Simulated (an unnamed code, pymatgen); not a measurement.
# Simulating diffraction from LiZn4As3

Aim: the powder lines of LiZn4As3, from the structure by a short script. The structure is made up (other elements in a known structure type) and was relaxed with DFT (PBE) in that symmetry; it need not be stable.

Library: pymatgen 2026.9.24; kinematic powder X-ray diffraction, neutral independent atoms without anomalous dispersion, Lorentz-polarisation factor of an unpolarised beam without monochromator.

## Run 1: Cu Kα1 X-rays, λ = 1.54056 Å

sample.cif:

```cif
data_sample
_cell_length_a 4.15836
_cell_length_b 4.15836
_cell_length_c 31.33159
_cell_angle_alpha 90.0000
_cell_angle_beta 90.0000
_cell_angle_gamma 120.0000
_space_group_name_H-M_alt 'R-3m'
_space_group_IT_number 166
loop_
_space_group_symop_operation_xyz
  'x,y,z'
  '-x,-y,-z'
  '-y,x-y,z'
  'y,-x+y,-z'
  '-x+y,-x,z'
  'x-y,x,-z'
  'y,x,-z'
  '-y,-x,z'
  'x-y,-y,-z'
  '-x+y,y,z'
  '-x,-x+y,-z'
  'x,x-y,z'
  'x+666667/1000000,y+333333/1000000,z+333333/1000000'
  '-x+666667/1000000,-y+333333/1000000,-z+333333/1000000'
  '-y+666667/1000000,x-y+333333/1000000,z+333333/1000000'
  'y+666667/1000000,-x+y+333333/1000000,-z+333333/1000000'
  '-x+y+666667/1000000,-x+333333/1000000,z+333333/1000000'
  'x-y+666667/1000000,x+333333/1000000,-z+333333/1000000'
  'y+666667/1000000,x+333333/1000000,-z+333333/1000000'
  '-y+666667/1000000,-x+333333/1000000,z+333333/1000000'
  'x-y+666667/1000000,-y+333333/1000000,-z+333333/1000000'
  '-x+y+666667/1000000,y+333333/1000000,z+333333/1000000'
  '-x+666667/1000000,-x+y+333333/1000000,-z+333333/1000000'
  'x+666667/1000000,x-y+333333/1000000,z+333333/1000000'
  'x+333333/1000000,y+666667/1000000,z+666667/1000000'
  '-x+333333/1000000,-y+666667/1000000,-z+666667/1000000'
  '-y+333333/1000000,x-y+666667/1000000,z+666667/1000000'
  'y+333333/1000000,-x+y+666667/1000000,-z+666667/1000000'
  '-x+y+333333/1000000,-x+666667/1000000,z+666667/1000000'
  'x-y+333333/1000000,x+666667/1000000,-z+666667/1000000'
  'y+333333/1000000,x+666667/1000000,-z+666667/1000000'
  '-y+333333/1000000,-x+666667/1000000,z+666667/1000000'
  'x-y+333333/1000000,-y+666667/1000000,-z+666667/1000000'
  '-x+y+333333/1000000,y+666667/1000000,z+666667/1000000'
  '-x+333333/1000000,-x+y+666667/1000000,-z+666667/1000000'
  'x+333333/1000000,x-y+666667/1000000,z+666667/1000000'
loop_
_atom_site_label
_atom_site_type_symbol
_atom_site_fract_x
_atom_site_fract_y
_atom_site_fract_z
_atom_site_occupancy
  As1 As 0.000000 0.000000 0.000000 1
  As2 As 0.000000 0.000000 0.78083 1
  Zn1 Zn 0.000000 0.000000 0.70157 1
  Zn2 Zn 0.000000 0.000000 0.90379 1
  Li1 Li 0.666667 0.333333 0.833333 1
```

Contents of run.py:

```python
from pymatgen.analysis.diffraction.xrd import XRDCalculator
from pymatgen.core import Structure

s = Structure.from_file("sample.cif")
print(s.composition.formula, "|", len(s), "sites | density %.3f g/cm^3" % s.density)
calc = XRDCalculator(wavelength="CuKa1", debye_waller_factors={"As": 0.59, "Zn": 0.66, "Li": 1.15})
pat = calc.get_pattern(s, two_theta_range=(10, 60))
print("two_theta,d_spacing,intensity,reflections")
for tt, d, i, hkls in zip(pat.x, pat.d_hkls, pat.y, pat.hkls):
    if i < 1:
        continue
    print(f"{tt:.3f},{d:.4f},{i:.2f}," + " ".join("(" + " ".join(map(str, h["hkl"])) + ")x%d" % h["multiplicity"] for h in hkls))
```

```console
$ python run.py
```

```text
Li3 Zn12 As9 | 24 sites | density 5.238 g/cm^3
two_theta,d_spacing,intensity,reflections
16.965,5.2219,6.85,(0 0 0 6)x2
24.866,3.5777,54.47,(1 0 -1 1)x12
25.356,3.5097,26.91,(1 0 -1 2)x12
25.566,3.4813,37.71,(0 0 0 9)x2
27.232,3.2720,25.39,(1 0 -1 4)x12
28.565,3.1223,8.69,(1 0 -1 5)x12
34.317,2.6110,1.12,(0 0 0 12)x2
38.037,2.3638,96.01,(1 0 -1 10)x12
43.280,2.0888,7.03,(0 0 0 15)x2
43.490,2.0792,100.00,(2 -1 -1 0)x6
44.388,2.0392,2.99,(2 -1 -1 3)x12
45.234,2.0030,22.94,(1 0 -1 13)x12
47.001,1.9317,2.73,(2 -1 -1 6)x12
47.812,1.9008,11.40,(1 0 -1 14)x12
50.744,1.7977,7.03,(2 0 -2 1)x12
51.012,1.7888,3.59,(2 0 -2 2)x12
51.128,1.7850,30.76,(2 -1 -1 9)x12
52.073,1.7549,3.87,(2 0 -2 4)x12
52.859,1.7306,1.28,(2 0 -2 5)x12
53.199,1.7203,6.80,(1 0 -1 16)x12
56.003,1.6407,1.12,(1 0 -1 17)x12
56.535,1.6265,1.42,(2 -1 -1 12)x12
59.128,1.5612,23.41,(2 0 -2 10)x12
```

Time and hardware: 1.3 s on 4 threads of AMD EPYC 7R13 Processor (Zen 3), with other jobs on the host, peak memory 0.25 GiB.

23 lines are printed; the strongest is 110 at 43.49° (d = 2.079 Å).

## Run 2: Cu Kα1 X-rays, λ = 1.54056 Å, another structure (CaTi2Zn2, I4/mmm)

Contents of run.py:

```python
from pymatgen.analysis.diffraction.xrd import XRDCalculator
from pymatgen.core import Lattice, Structure

s = Structure.from_spacegroup(
    "I4/mmm", Lattice.tetragonal(4.70233, 9.87401),
    ["Zn", "Ti", "Ca"],
    [[0.5, 0, 0.25],
     [0.5, 0.5, 0.14391],
     [0, 0, 0]], tol=1e-3)
print(s.composition.formula, "|", len(s), "sites | density %.3f g/cm^3" % s.density)
calc = XRDCalculator(wavelength="CuKa1", debye_waller_factors={"Zn": 0.66, "Ti": 0.79, "Ca": 0.69})
pat = calc.get_pattern(s, two_theta_range=(10, 60))
print("two_theta,d_spacing,intensity,reflections")
for tt, d, i, hkls in zip(pat.x, pat.d_hkls, pat.y, pat.hkls):
    if i < 1:
        continue
    print(f"{tt:.3f},{d:.4f},{i:.2f}," + " ".join("(" + " ".join(map(str, h["hkl"])) + ")x%d" % h["multiplicity"] for h in hkls))
```

```console
$ python run.py
```

```text
Ca2 Ti4 Zn4 | 10 sites | density 4.056 g/cm^3
two_theta,d_spacing,intensity,reflections
17.952,4.9370,62.25,(0 0 2)x2
20.907,4.2455,3.30,(1 0 1)x8
32.437,2.7579,100.00,(1 1 2)x8
33.197,2.6964,58.07,(1 0 3)x8
36.365,2.4685,7.02,(0 0 4)x2
38.248,2.3512,90.79,(2 0 0)x4
42.553,2.1227,25.94,(2 0 2)x8
45.739,1.9820,45.64,(1 1 4)x8
50.055,1.8208,3.39,(1 0 5)x8
51.528,1.7721,27.74,(2 1 3)x16
53.801,1.7025,8.46,(2 0 4)x8
55.203,1.6625,27.16,(2 2 0)x4
58.535,1.5756,9.10,(2 2 2)x8
```

It took 1.3 s on 4 threads of AMD EPYC 7R13 Processor (Zen 3), on a shared host, peak memory 0.25 GiB.

13 lines are printed; the strongest is 112 at 32.44° (d = 2.758 Å).

**Reading.** The cell of run 1 is trigonal, R-3m. All indices obey -h+k+l=3n, so the lattice is rhombohedrally centred (R). The space group sets no further condition on zones or rows. Absences alone leave R3, R-3, R32, R3m and R-3m; intensities must choose among them. pymatgen writes hexagonal indices with four numbers and prints one member of each family of equal d, which need not be the member that the centring allows; its multiplicities count absent members too.

[Logs are printed without paths, hosts, clocks, repeated set-up lines and the standing remarks that a program may print on its own settings, such as how far it seeks lower states.]

[A formula made up here can match a known compound.]
